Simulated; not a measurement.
Records of electronic-structure calculations.

```
The 1T-PdS2 bilayer (AA) between two gates
1.0
     3.51793    0.00000    0.00000
    -1.75896    3.04662    0.00000
     0.00000    0.00000   45.05628
S Pd
4 2
Direct
  0.66667 0.33333 0.41504
  0.33333 0.66667 0.47051
  0.66667 0.33333 0.52949
  0.33333 0.66667 0.58496
  0.00000 0.00000 0.44296
  0.00000 0.00000 0.55704
# method: plane-wave DFT, r2SCAN-D4, built-in PAW (and 1 further level or step)
# program: unnamed code
# settings of one run: cutoff 500 eV, 24×24×1 k-mesh, smearing width 0.02585 eV, 2 layers, stack 1T-PdS2 bilayer (AA), gates two, opposite, displacement field 0, PAW set soft 2, distance from the layer to a gate 4 Å
# cost: 9 runs, 28 min in all on 4 threads of Arm Neoverse N1, shared host (the runs of this entry)
# notes: The program’s warnings: xc potential rough in thin density. Spin-orbit coupling is left out, which matters for the bands of elements this heavy.
# gap with uncharged gates: 0.535 eV
# electrostatic distance between the gates: 6.52 Å
# geometric distance between the gates: 15.7 Å
# gap at 3.62 V/nm: 0.529 eV
```

[Logs are printed without paths, hosts, clocks, repeated set-up lines and the standing remarks that a program may print on its own settings, such as how far it seeks lower states.]

[Hosts, paths, dates, database ids (printed as entryN), source tags and the programs' standing remarks are cut or masked in the printed files.]

[Maps of the electrostatic potential energy from the program leave out the sawtooth potential of an applied field or a dipole correction, so their vacuum need not be flat; planar profiles and work functions include it.]
